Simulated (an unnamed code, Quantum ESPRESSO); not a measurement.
# Lattice dynamics of SiC (Moissanite 3C) in two programs, part 4 of 5

How does SiC (Moissanite 3C) vibrate, and is this structure a minimum?

Quantum ESPRESSO 7.5; DFT LDA, scalar-relativistic, plane waves, PseudoDojo norm-conserving pseudopotentials.

So far. Step 9 (Zone-centre analysis): The rule moves no optical mode by more than 0.1 cm⁻¹. Step 12 (The LO-TO splitting (1 0 0)): The field moves one mode, from 798 to 974 cm⁻¹; the others stay.

### Step 14. A second program

A second program on the same cell, potentials, cutoff and meshes tests the implementation of the phonon response, not its convergence. Its field response is summed in its own way. Its k mesh is centred on Γ.

This step: DFT LDA, scalar-relativistic, plane waves, PseudoDojo norm-conserving pseudopotentials (unnamed code).

Input file input.yaml:

```yaml
crystal:
  lattice:
    - [-2.1626207487, 0.0, 2.1626207487]
    - [0.0, 2.1626207487, 2.1626207487]
    - [-2.1626207487, 2.1626207487, 0.0]
  atoms:
    - { symbol: Si, position: [0.0, 0.0, 0.0] }
    - { symbol: C, position: [0.25, 0.25, 0.25] }
kpoints:
  mp_grid: { grid: [12, 12, 12] }
hamiltonian:
  xc: lda
  pseudopotentials: { kind: nc, accuracy: standard }
scf:
  occupations: { method: fixed }
output:
  eigenvalues: true
basis:
  ecutwfc: 1115.667
phonons:
  method: dfpt
  dielectric: true
  rigid_motions: translations
  qmesh: [4, 4, 4]
  temperatures: { t_max: 1000, t_step: 50 }
  qpath:
    path:
      - [[0.0, 0.0, 0.0], [0.0, 0.5, 0.5], [0.0, 0.625, 0.375]]
      - [[-0.375, 0.375, 0.0], [0.0, 0.0, 0.0], [0.0, 0.5, 0.0], [-0.25, 0.5, 0.25], [0.0, 0.5, 0.5]]
    npoints: 12
```

The run is started by

```console
$ dft run input.yaml --threads 8 --pin off --max-ram 16384MiB --backend cpu --events-out ev --progress --plain --runs-dir out
```

What it wrote:

```text
Warning: phonons: the dynamical matrix that this run interpolates holds no multipole term above the dipole-dipole one, and a site of this crystal is no centre of inversion, so its interpolated transverse optical and acoustic branches and sound speeds can stay off near Gamma, and the density of states and the thermodynamics with them. What a run solves at a wave vector of phonons.qpoints, Gamma apart, where the deck admits one, is free of this, and under fd what a larger phonons.supercell samples
Engine: dft, x86_64-unknown-linux-gnu
Pseudopotentials: kind: nc
Pseudopotential: Si, nc, valence charge 4, recommended cutoff 435.38218 eV (normal), Si.nc.paw (PseudoDojo's, or run here from an input of PseudoDojo's; its table is named by hamiltonian.pseudopotentials.accuracy)
Pseudopotential: C, nc, valence charge 4, recommended cutoff 1115.666836 eV (normal), C.nc.paw (PseudoDojo's, or run here from an input of PseudoDojo's; its table is named by hamiltonian.pseudopotentials.accuracy)
Functional definition: SPW92
  exchange = slater_x
  correlation = pw_c
Crystal: 2 atoms, lattice volume = 20.229 Å³
Basis set: ecut = 1115.667 eV, 1687 PW (Γ), exchange–correlation on 72×72×72 points (8 copies of the dense FFT grid, shifted against one another)
Bands: 8, of which v1, the nominal top of the filled ones, is band 4 counted from 1 (3 counted from 0)
Symmetry: 24 space group operations
k-points: 280 of 1728 (irreducible under 4 space group operations, time reversal used)
Non-local potential: Si, projectors of the file, l = 0: 2, l = 1: 2, l = 2: 2
Non-local potential: C, projectors of the file, l = 0: 2, l = 1: 2
Initial density: superposition of atomic densities (chi_scale 0.1, normalization cell, long waves kept (reshape's long-wave potential 0.00 eV rms))
Initial wavefunctions: pseudopotential atomic-orbital guess
Functional: x = slater, c = lda
SCF iter   1: F=—  HF=-282.461280 eV  |F-HF|=—  |Δ(HF+E_count)|=         —  Δρ=1.48e-1  dr2=5.29e0  ethr=3.10e-3  ⟨swp⟩=4.6  Hψ=16002  notcnv=0  defer=524
preconditioner: auto → none  [insulator: Δε(μ)=3.441 eV  Ē_g=14.922 eV  n_scr=0 (ndim 8)  ℏωp=23.4 eV  f_vac=0.000  ε∞_Penn≈3.4]
SCF iter   2: F=—  HF=-280.838081 eV  |F-HF|=—  |Δ(HF+E_count)|=    1.62e0  Δρ=5.08e-2  dr2=3.33e-1  ethr=3.10e-3  ⟨swp⟩=3.1  Hψ=7333  notcnv=0  defer=526
SCF iter   3: F=—  HF=-280.743922 eV  |F-HF|=—  |Δ(HF+E_count)|=   9.42e-2  Δρ=1.93e-2  dr2=3.81e-2  ethr=3.10e-3  ⟨swp⟩=2.6  Hψ=4254  notcnv=0  defer=529
SCF iter   4: F=—  HF=-280.734908 eV  |F-HF|=—  |Δ(HF+E_count)|=   9.01e-3  Δρ=1.07e-3  dr2=1.12e-4  ethr=4.76e-4  ⟨swp⟩=2.0  Hψ=2664  notcnv=0  defer=542
SCF iter   5: F=—  HF=-280.734952 eV  |F-HF|=—  |Δ(HF+E_count)|=   4.33e-5  Δρ=1.70e-4  dr2=2.30e-6  ethr=1.40e-6  ⟨swp⟩=2.0  Hψ=3563  notcnv=0  defer=546
SCF iter   6: F=—  HF=-280.734951 eV  |F-HF|=—  |Δ(HF+E_count)|=   1.57e-7  Δρ=2.22e-5  dr2=5.15e-8  ethr=2.87e-8  ⟨swp⟩=2.0  Hψ=3118  notcnv=0  defer=10
SCF iter   7: F=—  HF=-280.734951 eV  |F-HF|=—  |Δ(HF+E_count)|=   3.92e-8  Δρ=2.23e-6  dr2=3.65e-10  ethr=6.44e-10  ⟨swp⟩=1.9  Hψ=3051  notcnv=0
SCF iter   8: F=-280.734951 eV  HF=-280.734951 eV  |F-HF|=1.42e-12  |Δ(HF+E_count)|=  9.84e-11  Δρ=1.43e-7  dr2=2.34e-12  ethr=1.25e-12  ⟨swp⟩=7.3  Hψ=13828  notcnv=0
SCF 1 converged in 8 iterations: F = -280.734951 eV  dr2 = 2.34e-12
NSCF: frozen V_eff on 2 k-points
DFPT response loops at Γ: preconditioner auto → none (the input reference at scf.mixing.eps_inf says where Resta's filter doesn't serve); β = 0.50; Broyden in place of MSR1
── the response to a field inside a basis, on 12×12×12 k-points: an SCF that follows is theirs, and a resumed run solves both again ──
Bands: 5, of which v1, the nominal top of the filled ones, is band 4 counted from 1 (3 counted from 0)
k-points: 182 of 1728 (irreducible under 6 space group operations, time reversal used)
Initial density: handed on by an earlier stage of this run
Initial wavefunctions: pseudopotential atomic-orbital guess (no wavefunctions were taken with the density)
Eigensolver: Dense (182 Hₖ)
SCF iter   1: F=—  HF=-280.734546 eV  |F-HF|=—  |Δ(HF+E_count)|=         —  Δρ=8.05e-5  dr2=1.14e-7  ethr=1.00e-1
preconditioner: auto → none  [insulator: Δε(μ)=1.473 eV  Ē_g=10.740 eV  n_scr=0 (ndim 8)  ℏωp=23.4 eV  f_vac=0.000  ε∞_Penn≈5.7]
SCF iter   2: F=-280.734546 eV  HF=-280.734546 eV  |F-HF|=4.57e-8  |Δ(HF+E_count)|=   1.34e-7  Δρ=4.06e-5  dr2=2.89e-8  ethr=1.43e-9
SCF 1 converged in 2 iterations: F = -280.734546 eV  dr2 = 2.89e-8
DFPT response loops at Γ: mixed as the last ones told, above
NSCF: frozen V_eff on 72 k-points
NSCF: frozen V_eff on 1872 k-points
DFPT response loops at q = (0, 0, 0.25) (fractional): mixed as the last ones told, above
NSCF: frozen V_eff on 952 k-points
DFPT response loops at q = (0, 0, -0.5) (fractional): preconditioner auto → Resta (q_TF=auto, 2.337 Å⁻¹)  ε∞=6.8 (no band partly filled); β = 1.00, the filter's whole step (`scf.mixing.beta` (0.50) is not read by the response loops at its default; to damp them type it under 1.00, their step now; it binds the ground state too); Broyden in place of MSR1
NSCF: frozen V_eff on 1020 k-points
DFPT response loops at q = (0, 0.25, 0.25) (fractional): preconditioner auto → none (the input reference at scf.mixing.eps_inf says where Resta's filter doesn't serve); β = 0.50; Broyden in place of MSR1
NSCF: frozen V_eff on 3456 k-points
DFPT response loops at q = (0, 0.25, -0.5) (fractional): mixed as the last ones told, above
NSCF: frozen V_eff on 1872 k-points
DFPT response loops at q = (0, 0.25, -0.25) (fractional): mixed as the last ones told, above
NSCF: frozen V_eff on 560 k-points
DFPT response loops at q = (0, -0.5, -0.5) (fractional): preconditioner auto → Resta (q_TF=auto, 2.337 Å⁻¹)  ε∞=6.8 (no band partly filled); β = 1.00, the filter's whole step (`scf.mixing.beta` (0.50) is not read by the response loops at its default; to damp them type it under 1.00, their step now; it binds the ground state too); Broyden in place of MSR1
NSCF: frozen V_eff on 1020 k-points
DFPT response loops at q = (0.25, -0.5, -0.25) (fractional): preconditioner auto → none (the input reference at scf.mixing.eps_inf says where Resta's filter doesn't serve); β = 0.50; Broyden in place of MSR1
SCF converged after 8 iterations
Free energy (F): -280.734951 eV
Harris-Foulkes:  -280.734951 eV  (|F-HF|=1.42e-12)
Internal energy: -280.734951 eV  (E = F + TS)
E sigma→0 (E₀):  -280.734951 eV
Fermi energy:    9.537978 eV
--- Per-component energies (eV) ---
  E_band       = 28.883343
  E_kinetic    = 162.542778
  E_local      = -92.266702  (includes V_loc(G=0)·N_el)
  E_nonlocal   = 7.991589
  E_hartree    = 31.218390
  E_xc         = -103.280331
  E_vxc        = -111.821088  (∫ρ·V_xc dr)
  E_ewald      = -286.940675
  E_smearing   = -0.000000  (= −TS)
  E_closure    = -0.000000  (closes the sum)
  Σ components = -280.734951   (vs F -280.734951, Δ=0.00e0)
--- Band table (eV; the first three rows and the last of 280) ---
  k-point 0: bands = ["-5.9647", "9.5380", "9.5380", "9.5380", "16.0929", "16.8977", "16.8977", "16.8977"]
  k-point 1: bands = ["-5.8261", "8.8167", "9.4417", "9.4417", "16.2701", "17.0750", "17.0750", "17.0913"]
  k-point 2: bands = ["-5.4140", "7.1675", "9.2038", "9.2038", "16.0496", "17.4175", "17.4175", "18.0331"]
  k-point 279: bands = ["-0.7563", "1.6405", "6.2953", "6.2953", "10.8484", "13.8202", "23.6141", "23.6141"]
--- Phonons (Γ-DFPT): 2 representative perturbations + reference, on 280 of 1728 k-points (Σ response iterations 6) ---
  k mesh reduced under 4 symmetry operations, with k and −k counted as one. Each operation leaves every solved perturbation unchanged. A smaller set is not considered because the run solves the response to a homogeneous field
  ASR residual: 9.793e-5 → 0.000e0 eV/Å²; symmetrization residual: 3.748e-7 eV/Å²
  ASR residual per site (eV/Å²): 5.68e-6 9.79e-5
  Γ frequencies (cm⁻¹): 0.00 0.00 0.00 798.32 798.32 798.32
  ε∞ (high-frequency dielectric tensor):
        6.868617     0.000000     0.000000
        0.000000     6.868617    -0.000000
        0.000000    -0.000000     6.868617
  ε⁰ (static dielectric tensor: ions relaxed, cell fixed):
       10.231231    -0.000000     0.000000
       -0.000000    10.231231     0.000000
        0.000000     0.000000    10.231231
  ε⁰ − ε∞ (ionic part):
        3.362614    -0.000000     0.000000
       -0.000000     3.362614     0.000000
        0.000000     0.000000     3.362614
  softest optical mode at Γ: 798.32 cm⁻¹; the repairs (sum rule, projections) moved no ω² at Γ by more than (1.51 cm⁻¹)²
  Born effective charges Z* (e; rows j = field, columns β = displacement):
    site 0:
         2.72250   -0.00000    0.00000
        -0.00000    2.72250    0.00000
         0.00000   -0.00000    2.72250
    site 1:
        -2.72250    0.00000   -0.00000
         0.00000   -2.72250   -0.00000
        -0.00000    0.00000   -2.72250
  Z* charge neutrality: 3.221e-5 e pre-enforcement
  solved inside a basis spanned on kpoints, on 12×12×12 k-points, its susceptibility summed on 16×16×16: ε∞ is read to err by 1.8e-2, Z* by 8.5e-3 e (field_mesh: kpoints solves on kpoints); Z* is corrected for what the basis lacks
  optical modes at Γ without the LO–TO term, one row a degenerate level:
      ω (cm⁻¹)  modes    IR ((D/Å)²/amu)
        798.32      3            60.9771
  optical modes at Γ + LO–TO along q̂ = [1.0000, 0.0000, 0.0000]:
      ω (cm⁻¹)  modes    IR ((D/Å)²/amu)
        798.32      2            40.6514
        974.33      1            20.3257
  optical modes at Γ + LO–TO along q̂ = [0.0000, 1.0000, 0.0000]:
      ω (cm⁻¹)  modes    IR ((D/Å)²/amu)
        798.32      2            40.6514
        974.33      1            20.3257
  optical modes at Γ + LO–TO along q̂ = [0.0000, 0.0000, 1.0000]:
      ω (cm⁻¹)  modes    IR ((D/Å)²/amu)
        798.32      2            40.6514
        974.33      1            20.3257
--- Phonons (arbitrary-q DFPT): 8 irreducible q on the 4×4×4 mesh ---
  q = [0.0000, 0.0000, 0.0000] (star 1, of the zone-centre solve; hermiticity 3.80e-8, symmetrization 5.41e-16): -0.00 0.00 0.00 798.32 798.32 798.32
  q = [0.0000, 0.0000, 0.2500] (star 8, 2 solved perturbations on 936 of 1728 k-point pairs; hermiticity 2.79e-8, symmetrization 7.68e-15): 196.89 196.89 406.65 784.81 784.81 926.61
  q = [0.0000, 0.0000, -0.5000] (star 4, 2 solved perturbations on 476 of 1728 k-point pairs; hermiticity 2.71e-8, symmetrization 1.52e-14): 260.53 260.53 615.75 773.12 773.12 841.95
  q = [0.0000, 0.2500, 0.2500] (star 6, 4 solved perturbations in 1608 linear systems a pass and spin channel, the states on 510 of 1728 k-point pairs; hermiticity 1.52e-8, symmetrization 5.30e-15): 276.50 276.50 402.09 783.63 783.63 929.71
  q = [0.0000, 0.2500, -0.5000] (star 24, 4 solved perturbations in 5328 linear systems a pass and spin channel, the states on 1728 of 1728 k-point pairs; hermiticity 2.02e-8, symmetrization 1.38e-14): 328.69 405.73 544.39 769.74 777.59 864.45
  q = [0.0000, 0.2500, -0.2500] (star 12, 4 solved perturbations in 2892 linear systems a pass and spin channel, the states on 936 of 1728 k-point pairs; hermiticity 2.83e-8, symmetrization 1.84e-14): 288.80 399.51 489.27 766.08 788.93 882.26
  q = [0.0000, -0.5000, -0.5000] (star 3, 4 solved perturbations in 886 linear systems a pass and spin channel, the states on 280 of 1728 k-point pairs; hermiticity 1.82e-8, symmetrization 2.25e-15): 366.35 366.35 634.78 769.09 769.09 830.82
  q = [0.2500, -0.5000, -0.2500] (star 6, 4 solved perturbations in 1544 linear systems a pass and spin channel, the states on 510 of 1728 k-point pairs; hermiticity 2.95e-8, symmetrization 4.37e-15): 402.87 464.15 537.96 744.42 780.58 861.35
  sum rule: each row above includes the acoustic sum rule's correction from the zone centre's row sums; it moved no ω² by more than (1.49 cm⁻¹)²
  mesh force constants: q→R imaginary residual 1.21e-18; ASR residual 9.793e-5 → 0.000e0 eV/Å²; symmetrization residual 1.066e-14 eV/Å²
  interpolated dispersion: 75 rows × 6 modes
  density of states and harmonic sums: on the 28×28×28 q-mesh, interpolated from the force constants of a 4×4×4 supercell (with the dipole–dipole term)
  largest difference from the sums on the solved wave vectors: F 6.80e-3 eV, S 1.09e-5 and C_V 3.97e-6 eV/K
  zero-point energy: 0.222787 eV/cell   skipped modes (ω ≤ 0): 3   left out of the sums: 2.28e-5 of the cell's modes: C_V's classical limit lies that fraction below 3 k_B per atom; for a crystal, a wire or a layer, F and S can be off by more, and a phonons.interpolated_qmesh denser along its periods is the remedy for the sampling
```

It took 90 s on 8 threads of Intel Xeon at 2.70GHz, shared host; peak memory 2.5 GiB; 10 min of CPU time.

Read from the output:

| Quantity | Value |
| --- | --- |
| gap on the k-mesh | 1.310 eV |
| sum-rule residual before enforcement | 9.79e-5 eV/Å² |
| miss of the charge sum rule | 3.22e-5 e |
| estimated error of the dielectric tensor | 0.01828 |
| estimated error of the Born charges | 0.008521 e |
| mean frequency | 599 cm⁻¹ |
| Debye temperature (second moment) | 1192 K |
| logarithmic mean frequency | 545.9 cm⁻¹ |
| mean high-frequency dielectric constant | 6.869 |
| largest Born charge in size (third of the trace) | 2.723 e |
| mean static dielectric constant | 10.23 |
| highest mode moved by the LO-TO term | 974.3 cm⁻¹ |
| vibrational entropy at 300 K | 8.417 J/(mol atoms K) |

Transverse modes. Lines of the infrared spectrum (strongest = 100):

| position (cm⁻¹) | label | IR intensity ((D/Å)²/amu), degenerate modes summed, relative |
| --- | --- | --- |
| 798 | T2 | 100 |

### Step 15. Side by side: QE PseudoDojo and the unnamed code, PseudoDojo

Numbers from this step:

* root-mean-square difference: 0.01 cm⁻¹
* largest difference: 0.01 cm⁻¹
* root-mean-square difference on the path: 0 cm⁻¹
* largest difference on the path: 0.2 cm⁻¹

The two runs side by side. Further quantities:

| quantity | QE PseudoDojo | unnamed code, PseudoDojo |
| --- | --- | --- |
| mean ε∞ | 6.878 | 6.869 |
| largest Born charge in size (e; the first before, the second after the charge sum rule) | 2.724 | 2.723 |

The interpolated bands of the two lie on top of each other.

At the solved wavevectors the largest difference (acoustic modes at Γ apart) is 0.001 % of the highest mode.

(Continued in part 5 of 5.)

[Host names and launcher messages were left out of these logs when they were recorded.]

[Logs are printed without paths, hosts, clocks, repeated set-up lines and the standing remarks that a program may print on its own settings, such as how far it seeks lower states.]

[Hosts, paths, dates, database ids (printed as entryN), source tags and the programs' standing remarks are cut or masked in the printed files.]
